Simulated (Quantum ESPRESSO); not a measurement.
# Grüneisen parameters and expansion of CdF2 (Fm-3m), part 5 of 8

Which modes of CdF2 drive its thermal expansion?

Quantum ESPRESSO 7.5; DFT PBE, scalar-relativistic, plane waves, SSSP efficiency pseudopotentials.

So far. Step 4 (Ground state at this cell): On a basis chosen for the relaxed cell the pressure is 0.11 GPa, small enough for phonons. Step 5 (Born charges and dielectric tensor): The Born charges sum to zero within 0.0086 e; the rest is removed before use. Acoustic frequencies in this log differ from zero by the error of the sum rule, which ph.x does not impose.

**6. Forces on a displaced cell**

One atom (for the harmonic constants) or a pair of atoms (for the cubic ones) is moved by a few hundredths of an ångström; the forces on all atoms give a column of force constants. The threshold is tight because the forces are small.

System of this step: CdF2. Symmetry: Imm2, No. 44, orthorhombic system. Conventional cell: a = 7.757 Å, b = 10.971 Å, c = 7.757 Å, α = 90.00°, β = 90.00°, γ = 90.00°. Nearest to Cd lie 8 F at 2.36 to 2.39 Å. Nearest to Cd lie 8 F at 2.38 Å. Cd has 8 F at 2.38 Å nearest. Nearest to F lie 4 Cd at 2.36 to 2.38 Å. Farther neighbours and most contacts between anions are not listed.

disp-00001.in reads:

```
&CONTROL
  calculation = 'scf'
  prefix      = 'x'
  outdir      = './tmp'
  pseudo_dir  = './pseudo'
  tprnfor     = .true.
  disk_io     = 'none'
/
&SYSTEM
  ibrav       = 0
  nat         = 24
  ntyp        = 2
  ecutwfc     = 60.0
  ecutrho     = 480.0
  occupations = 'fixed'
  nbnd        = 106
/
&ELECTRONS
  conv_thr         = 1.0d-11
  mixing_beta      = 0.7
  electron_maxstep = 100
/
ATOMIC_SPECIES
 Cd    112.4140  Cd.upf
 F      18.9984  F.upf
CELL_PARAMETERS angstrom
     0.000000000    5.485253162    5.485253162
     5.485253162    0.000000000    5.485253162
     5.485253162    5.485253162    0.000000000
ATOMIC_POSITIONS crystal
 Cd     0.002578210   0.000000000   0.000000000
 Cd     0.500000000   0.000000000   0.000000000
 Cd     0.000000000   0.500000000   0.000000000
 Cd     0.500000000   0.500000000   0.000000000
 Cd     0.000000000   0.000000000   0.500000000
 Cd     0.500000000   0.000000000   0.500000000
 Cd     0.000000000   0.500000000   0.500000000
 Cd     0.500000000   0.500000000   0.500000000
 F      0.125000000   0.125000000   0.125000000
 F      0.625000000   0.125000000   0.125000000
 F      0.125000000   0.625000000   0.125000000
 F      0.625000000   0.625000000   0.125000000
 F      0.125000000   0.125000000   0.625000000
 F      0.625000000   0.125000000   0.625000000
 F      0.125000000   0.625000000   0.625000000
 F      0.625000000   0.625000000   0.625000000
 F      0.375000000   0.375000000   0.375000000
 F      0.875000000   0.375000000   0.375000000
 F      0.375000000   0.875000000   0.375000000
 F      0.875000000   0.875000000   0.375000000
 F      0.375000000   0.375000000   0.875000000
 F      0.875000000   0.375000000   0.875000000
 F      0.375000000   0.875000000   0.875000000
 F      0.875000000   0.875000000   0.875000000
K_POINTS automatic
 3 3 3 0 0 0
```

Started as:

```sh
$ OMP_NUM_THREADS=1 mpirun -n 4 pw.x -nk 4 -in disp-00001.in > disp-00001.out
```

The log of the run:

```text
[banner, memory and clock lines left out]
Program PWSCF v.7.5

     file Cd.upf: wavefunction(s)  4D renormalized
     Message from routine setup:
     using ibrav=0 with symmetry is DISCOURAGED, use correct ibrav instead

     G-vector sticks info

     bravais-lattice index     =            0
     lattice parameter (alat)  =      14.6592  a.u.
     unit-cell volume          =    2227.4944 (a.u.)^3
     number of atoms/cell      =           24
     number of atomic types    =            2
     number of electrons       =       208.00
     number of Kohn-Sham states=          106
     kinetic-energy cutoff     =      60.0000  Ry
     charge density cutoff     =     480.0000  Ry
     scf convergence threshold =      1.0E-11
     mixing beta               =       0.7000
     number of iterations used =            8  plain     mixing
     Exchange-correlation=  SLA  PW   PBX  PBC
                           (   1   4   3   4   0   0   0)

     celldm(1)=  14.659209  celldm(2)=   0.000000  celldm(3)=   0.000000
     celldm(4)=   0.000000  celldm(5)=   0.000000  celldm(6)=   0.000000

     crystal axes: (cart. coord. in units of alat)
               a(1) = (   0.000000   0.707107   0.707107 )
               a(2) = (   0.707107   0.000000   0.707107 )
               a(3) = (   0.707107   0.707107   0.000000 )

     reciprocal axes: (cart. coord. in units 2 pi/alat)
               b(1) = ( -0.707107  0.707107  0.707107 )
               b(2) = (  0.707107 -0.707107  0.707107 )
               b(3) = (  0.707107  0.707107 -0.707107 )

     PseudoPot. # 1 for Cd read from file:
     ./pseudo/Cd.upf
     Pseudo is Ultrasoft + core correction, Zval = 12.0
     Using radial grid of 1239 points,  6 beta functions with:
                l(1) =   0
                l(2) =   0
                l(3) =   1
                l(4) =   1
                l(5) =   2
                l(6) =   2
     Q(r) pseudized with 0 coefficients

     PseudoPot. # 2 for F  read from file:
     ./pseudo/F.upf
     Pseudo is Ultrasoft, Zval =  7.0
     Using radial grid of  799 points,  4 beta functions with:
                l(1) =   0
                l(2) =   0
                l(3) =   1
                l(4) =   1
     Q(r) pseudized with  8 coefficients,  rinner =    0.950   0.950   0.950

     atomic species   valence    mass     pseudopotential
     Cd               12.00   112.41400     Cd( 1.00)
     F                 7.00    18.99840     F ( 1.00)

      4 Sym. Ops. (no inversion) found

   Cartesian axes

     site n.     atom                  positions (alat units)
         1        Cd     tau(   1) = (   0.0000000   0.0018231   0.0018231  )
         2        Cd     tau(   2) = (   0.0000000   0.3535534   0.3535534  )
         3        Cd     tau(   3) = (   0.3535534   0.0000000   0.3535534  )
         4        Cd     tau(   4) = (   0.3535534   0.3535534   0.7071068  )
         5        Cd     tau(   5) = (   0.3535534   0.3535534   0.0000000  )
         6        Cd     tau(   6) = (   0.3535534   0.7071068   0.3535534  )
         7        Cd     tau(   7) = (   0.7071068   0.3535534   0.3535534  )
         8        Cd     tau(   8) = (   0.7071068   0.7071068   0.7071068  )
         9        F      tau(   9) = (   0.1767767   0.1767767   0.1767767  )
        10        F      tau(  10) = (   0.1767767   0.5303301   0.5303301  )
        11        F      tau(  11) = (   0.5303301   0.1767767   0.5303301  )
        12        F      tau(  12) = (   0.5303301   0.5303301   0.8838835  )
        13        F      tau(  13) = (   0.5303301   0.5303301   0.1767767  )
        14        F      tau(  14) = (   0.5303301   0.8838835   0.5303301  )
        15        F      tau(  15) = (   0.8838835   0.5303301   0.5303301  )
        16        F      tau(  16) = (   0.8838835   0.8838835   0.8838835  )
        17        F      tau(  17) = (   0.5303301   0.5303301   0.5303301  )
        18        F      tau(  18) = (   0.5303301   0.8838835   0.8838835  )
        19        F      tau(  19) = (   0.8838835   0.5303301   0.8838835  )
        20        F      tau(  20) = (   0.8838835   0.8838835   1.2374369  )
        21        F      tau(  21) = (   0.8838835   0.8838835   0.5303301  )
        22        F      tau(  22) = (   0.8838835   1.2374369   0.8838835  )
        23        F      tau(  23) = (   1.2374369   0.8838835   0.8838835  )
        24        F      tau(  24) = (   1.2374369   1.2374369   1.2374369  )

     number of k points=     8
                       cart. coord. in units 2pi/alat
        k(    1) = (   0.0000000   0.0000000   0.0000000), wk =   0.0740741
        k(    2) = (   0.2357023   0.2357023  -0.2357023), wk =   0.2962963
        k(    3) = (   0.4714045   0.0000000  -0.0000000), wk =   0.1481481
        k(    4) = (  -0.0000000  -0.4714045   0.4714045), wk =   0.1481481
        k(    5) = (   0.2357023   0.2357023   0.2357023), wk =   0.2962963
        k(    6) = (  -0.0000000   0.4714045   0.0000000), wk =   0.2962963
        k(    7) = (  -0.4714045  -0.0000000  -0.4714045), wk =   0.5925926
        k(    8) = (   0.0000000   0.4714045   0.4714045), wk =   0.1481481

     Dense  grid:   395645 G-vectors     FFT dimensions: ( 108, 108, 108)

     Smooth grid:   139919 G-vectors     FFT dimensions: (  75,  75,  75)

     Initial potential from superposition of free atoms

     starting charge     207.9609, renormalised to     208.0000
     Starting wfcs are  136 randomized atomic wfcs

     per-process dynamical memory:   341.8 Mb

     Self-consistent Calculation

     iteration #  1     ecut=    60.00 Ry     beta= 0.70
     Davidson diagonalization with overlap
     ethr =  1.00E-02,  avg # of iterations =  1.0

     total energy              =   -1755.88033114 Ry
     estimated scf accuracy    <       2.77798781 Ry

     iteration #  2     ecut=    60.00 Ry     beta= 0.70
     Davidson diagonalization with overlap
     ethr =  1.34E-03,  avg # of iterations =  3.1

     total energy              =   -1756.68240341 Ry
     estimated scf accuracy    <       2.49257091 Ry

     iteration #  3     ecut=    60.00 Ry     beta= 0.70
     Davidson diagonalization with overlap
     ethr =  1.20E-03,  avg # of iterations =  2.4

     total energy              =   -1757.11836531 Ry
     estimated scf accuracy    <       0.03106703 Ry

     iteration #  4     ecut=    60.00 Ry     beta= 0.70
     Davidson diagonalization with overlap
     ethr =  1.49E-05,  avg # of iterations =  5.8

     total energy              =   -1757.14764633 Ry
     estimated scf accuracy    <       0.01567450 Ry

     iteration #  5     ecut=    60.00 Ry     beta= 0.70
     Davidson diagonalization with overlap
     ethr =  7.54E-06,  avg # of iterations =  2.0

     total energy              =   -1757.15026608 Ry
     estimated scf accuracy    <       0.00032991 Ry

     iteration #  6     ecut=    60.00 Ry     beta= 0.70
     Davidson diagonalization with overlap
     ethr =  1.59E-07,  avg # of iterations =  3.9

     total energy              =   -1757.15031834 Ry
     estimated scf accuracy    <       0.00004995 Ry

     iteration #  7     ecut=    60.00 Ry     beta= 0.70
     Davidson diagonalization with overlap
     ethr =  2.40E-08,  avg # of iterations =  3.0

     total energy              =   -1757.15032964 Ry
     estimated scf accuracy    <       0.00002715 Ry

     iteration #  8     ecut=    60.00 Ry     beta= 0.70
     Davidson diagonalization with overlap
     ethr =  1.31E-08,  avg # of iterations =  2.0

     total energy              =   -1757.15033311 Ry
     estimated scf accuracy    <       0.00000245 Ry

     iteration #  9     ecut=    60.00 Ry     beta= 0.70
     Davidson diagonalization with overlap
     ethr =  1.18E-09,  avg # of iterations =  4.0

     total energy              =   -1757.15033368 Ry
     estimated scf accuracy    <       0.00000116 Ry

     iteration # 10     ecut=    60.00 Ry     beta= 0.70
     Davidson diagonalization with overlap
     ethr =  5.56E-10,  avg # of iterations =  2.0

     total energy              =   -1757.15033371 Ry
     estimated scf accuracy    <       0.00000028 Ry

     iteration # 11     ecut=    60.00 Ry     beta= 0.70
     Davidson diagonalization with overlap
     ethr =  1.32E-10,  avg # of iterations =  2.1

     total energy              =   -1757.15033375 Ry
     estimated scf accuracy    <       0.00000002 Ry

     iteration # 12     ecut=    60.00 Ry     beta= 0.70
     Davidson diagonalization with overlap
     ethr =  9.42E-12,  avg # of iterations =  4.0

     total energy              =   -1757.15033375 Ry
     estimated scf accuracy    <          7.1E-10 Ry

     iteration # 13     ecut=    60.00 Ry     beta= 0.70
     Davidson diagonalization with overlap
     ethr =  3.40E-13,  avg # of iterations =  5.0

     total energy              =   -1757.15033375 Ry
     estimated scf accuracy    <          2.8E-10 Ry

     iteration # 14     ecut=    60.00 Ry     beta= 0.70
     Davidson diagonalization with overlap
     ethr =  1.33E-13,  avg # of iterations =  2.0

     total energy              =   -1757.15033375 Ry
     estimated scf accuracy    <          2.9E-11 Ry

     iteration # 15     ecut=    60.00 Ry     beta= 0.70
     Davidson diagonalization with overlap
     ethr =  1.00E-13,  avg # of iterations =  2.0

     End of self-consistent calculation

          k = 0.0000 0.0000 0.0000 ( 17477 PWs)   bands (ev):

   -16.7011 -16.3041 -16.3021 -16.2987 -16.2303 -16.2280 -16.2255 -16.2255
   -16.1698 -16.1698 -16.1664 -16.1643 -16.0558 -16.0535 -16.0528 -15.7374
    -1.5465  -1.5465  -1.5464  -1.3152  -1.3151  -1.3151  -1.2507  -1.2505
    -1.2504  -1.2503  -1.2503  -1.2503  -1.2502  -1.2502  -0.7200  -0.7196
    -0.7196  -0.7196  -0.7196  -0.7195  -0.5129  -0.5129  -0.4504  -0.4504
    -0.4504  -0.4503  -0.4503  -0.4503  -0.4503  -0.4503  -0.4123  -0.4122
    -0.4122  -0.2893  -0.2892  -0.2891  -0.2891  -0.2740  -0.2740  -0.2740
     0.8577   0.8584   0.8588   1.1284   1.1293   1.1295   1.1299   1.1300
     1.1302   1.2539   1.2545   1.2546   1.2559   1.7663   1.7663   1.7667
     1.7670   2.1692   2.1693   2.1694   2.1694   2.1695   2.1695   2.1696
     2.1698   2.9715   2.9717   2.9718   3.3185   3.3188   3.3190   3.4081
     3.4101   3.4107   3.4382   3.4382   3.4383   3.4383   3.4385   3.4389
     3.4394   3.4410   3.7597   3.7598   3.7598   3.7599   3.7599   3.7603
     6.7052  10.5975

          k = 0.2357 0.2357-0.2357 ( 17412 PWs)   bands (ev):

   -16.6264 -16.4371 -16.2991 -16.2981 -16.2939 -16.2666 -16.2648 -16.2636
   -16.1203 -16.1189 -16.1182 -16.0705 -16.0688 -16.0670 -15.9703 -15.8028
    -1.4582  -1.4581  -1.3036  -1.3035  -1.2928  -1.1766  -1.1757  -1.1746
[...]
7.6376   9.4310

          k = 0.4714 0.0000-0.0000 ( 17510 PWs)   bands (ev):

[...]
7.8439   9.9100

          k =-0.0000-0.4714 0.4714 ( 17526 PWs)   bands (ev):

[...]
8.7397   9.2332

          k = 0.2357 0.2357 0.2357 ( 17412 PWs)   bands (ev):

[...]
7.6376   9.4311

          k =-0.0000 0.4714 0.0000 ( 17510 PWs)   bands (ev):

[...]
7.8439   9.9101

          k =-0.4714-0.0000-0.4714 ( 17526 PWs)   bands (ev):

[...]
8.7397   9.2300

          k = 0.0000 0.4714 0.4714 ( 17526 PWs)   bands (ev):

[...]
-0.6165  -0.6165  -0.6045  -0.5653  -0.5649  -0.5154  -0.5144  -0.5058
    -0.4928  -0.4732  -0.4621  -0.4621  -0.4410  -0.4410  -0.4322  -0.4320
     0.6220   0.6235   0.6279   0.8563   0.8565   1.3843   1.3850   1.5665
     1.5667   1.6063   1.7395   1.7662   1.7670   1.8739   1.9676   1.9677
     2.1356   2.1359   2.1470   2.1472   2.2662   2.2663   2.3722   2.4571
     2.4574   2.6264   2.6463   2.8501   2.9558   2.9558   3.1829   3.1832
     3.3638   3.3656   3.3694   3.3702   3.3749   3.3751   3.3792   3.4545
     3.5181   3.5194   3.5314   3.5851   3.6652   3.6662   3.7226   3.7228
     8.7397   9.2333

     highest occupied, lowest unoccupied level (ev):     3.8243    6.7052

!    total energy              =   -1757.15033375 Ry
     estimated scf accuracy    <          1.1E-12 Ry

     The total energy is the sum of the following terms:
     one-electron contribution =    -589.89882986 Ry
     hartree contribution      =     473.10027897 Ry
     xc contribution           =    -493.65965591 Ry
     ewald contribution        =   -1146.69212695 Ry

     convergence has been achieved in  15 iterations

     Forces acting on atoms (cartesian axes, Ry/au):

     atom    1 type  1   force =     0.00000000   -0.00378466   -0.00378466
     atom    2 type  1   force =    -0.00000000    0.00136917    0.00136917
     atom    3 type  1   force =     0.00070583   -0.00055278    0.00066318
     atom    4 type  1   force =    -0.00070583    0.00066318   -0.00055278
     atom    5 type  1   force =     0.00070583    0.00066318   -0.00055278
     atom    6 type  1   force =    -0.00070583   -0.00055278    0.00066318
     atom    7 type  1   force =     0.00000000   -0.00004273   -0.00004273
     atom    8 type  1   force =     0.00000000   -0.00000363   -0.00000363
     atom    9 type  2   force =     0.00031849    0.00053691    0.00053691
     atom   10 type  2   force =    -0.00023115    0.00045563    0.00045563
     atom   11 type  2   force =    -0.00000021    0.00021951    0.00022439
     atom   12 type  2   force =     0.00000189   -0.00016521   -0.00016307
     atom   13 type  2   force =    -0.00000021    0.00022439    0.00021951
     atom   14 type  2   force =     0.00000189   -0.00016307   -0.00016521
     atom   15 type  2   force =    -0.00016949    0.00000744    0.00000744
     atom   16 type  2   force =     0.00017118    0.00000493    0.00000493
     atom   17 type  2   force =     0.00016949    0.00000744    0.00000744
     atom   18 type  2   force =    -0.00017118    0.00000493    0.00000493
     atom   19 type  2   force =    -0.00000189   -0.00016521   -0.00016307
     atom   20 type  2   force =     0.00000021    0.00021951    0.00022439
     atom   21 type  2   force =    -0.00000189   -0.00016307   -0.00016521
     atom   22 type  2   force =     0.00000021    0.00022439    0.00021951
     atom   23 type  2   force =    -0.00031849    0.00053691    0.00053691
     atom   24 type  2   force =     0.00023115    0.00045563    0.00045563

     Total force =     0.006356     Total SCF correction =     0.000001
     Message from routine punch:
     Nothing written, as per user request (disk_io='none')
```

Wall time 3.9 min (4 MPI ranks of Arm Neoverse V2, shared host); 16 min of CPU time.

This step gave:

```yaml
gap_on_the_k_mesh: 2.881 eV
```

Force by atom:

| atom | x (eV/Å) | y (eV/Å) | z (eV/Å) | size |
| --- | --- | --- | --- | --- |
| Cd1 | 0.000 | -0.097 | -0.097 | 0.138 |
| Cd2 | 0.000 | 0.035 | 0.035 | 0.050 |
| Cd3 | 0.018 | -0.014 | 0.017 | 0.029 |
| Cd4 | -0.018 | 0.017 | -0.014 | 0.029 |
| Cd5 | 0.018 | 0.017 | -0.014 | 0.029 |
| Cd6 | -0.018 | -0.014 | 0.017 | 0.029 |
| Cd7 | 0.000 | -0.001 | -0.001 | 0.002 |
| Cd8 | 0.000 | 0.000 | 0.000 | 0.000 |
| F9 | 0.008 | 0.014 | 0.014 | 0.021 |
| F10 | -0.006 | 0.012 | 0.012 | 0.018 |
| F11 | 0.000 | 0.006 | 0.006 | 0.008 |
| F12 | 0.000 | -0.004 | -0.004 | 0.006 |
| F13 | 0.000 | 0.006 | 0.006 | 0.008 |
| F14 | 0.000 | -0.004 | -0.004 | 0.006 |
| F15 | -0.004 | 0.000 | 0.000 | 0.004 |
| F16 | 0.004 | 0.000 | 0.000 | 0.004 |
| F17 | 0.004 | 0.000 | 0.000 | 0.004 |
| F18 | -0.004 | 0.000 | 0.000 | 0.004 |
| F19 | 0.000 | -0.004 | -0.004 | 0.006 |
| F20 | 0.000 | 0.006 | 0.006 | 0.008 |
| F21 | 0.000 | -0.004 | -0.004 | 0.006 |
| F22 | 0.000 | 0.006 | 0.006 | 0.008 |
| F23 | -0.008 | 0.014 | 0.014 | 0.021 |
| F24 | 0.006 | 0.012 | 0.012 | 0.018 |

At this level the gap is 2.88 eV on the k-mesh of the self-consistent run, which can miss the band edges.

**7. A displaced supercell**

One atom (for the harmonic constants) or a pair of atoms (for the cubic ones) is moved by a few hundredths of an ångström; the forces on all atoms give a column of force constants. The threshold is tight because the forces are small.

disp-00002.in, as its differences from disp-00001.in of step 6:

```diff
@@ -30,3 +30,3 @@
 ATOMIC_POSITIONS crystal
- Cd     0.002578210   0.000000000   0.000000000
+ Cd     0.000000000   0.000000000   0.000000000
  Cd     0.500000000   0.000000000   0.000000000
@@ -38,3 +38,3 @@
  Cd     0.500000000   0.500000000   0.500000000
- F      0.125000000   0.125000000   0.125000000
+ F      0.127578210   0.125000000   0.125000000
  F      0.625000000   0.125000000   0.125000000
```

Started as:

```sh
$ OMP_NUM_THREADS=1 mpirun -n 4 pw.x -nk 4 -in disp-00002.in > disp-00002.out
```

The log of the run:

```text
[banner, memory and clock lines left out]
Program PWSCF v.7.5

     file Cd.upf: wavefunction(s)  4D renormalized
     Message from routine setup:
     using ibrav=0 with symmetry is DISCOURAGED, use correct ibrav instead

     G-vector sticks info

     bravais-lattice index     =            0
     lattice parameter (alat)  =      14.6592  a.u.
     unit-cell volume          =    2227.4944 (a.u.)^3
     number of atoms/cell      =           24
     number of atomic types    =            2
[...]
atom    1 type  1   force =     0.00023113    0.00045815    0.00045815
     atom    2 type  1   force =    -0.00031780    0.00053412    0.00053412
     atom    3 type  1   force =    -0.00000126    0.00022251    0.00022185
[...]
atom   23 type  2   force =     0.00000331   -0.00033098   -0.00033098
     atom   24 type  2   force =    -0.00000004    0.00004923    0.00004923

     Total force =     0.004325     Total SCF correction =     0.000001
     Message from routine punch:
     Nothing written, as per user request (disk_io='none')
[key lines of the parts left out:]
!    total energy              =   -1757.15036683 Ry
convergence has been achieved in  15 iterations
```

Wall time 5.6 min (4 MPI ranks).

(Continued in part 6 of 8.)

[Logs are printed without paths, hosts, clocks, repeated set-up lines and the standing remarks that a program may print on its own settings, such as how far it seeks lower states.]

[Hosts, paths, dates, database ids (printed as entryN), source tags and the programs' standing remarks are cut or masked in the printed files.]

[A step with changed settings may run another functional than the one named; its input shows which.]

[Of the runs on displaced cells, only some may be shown.]
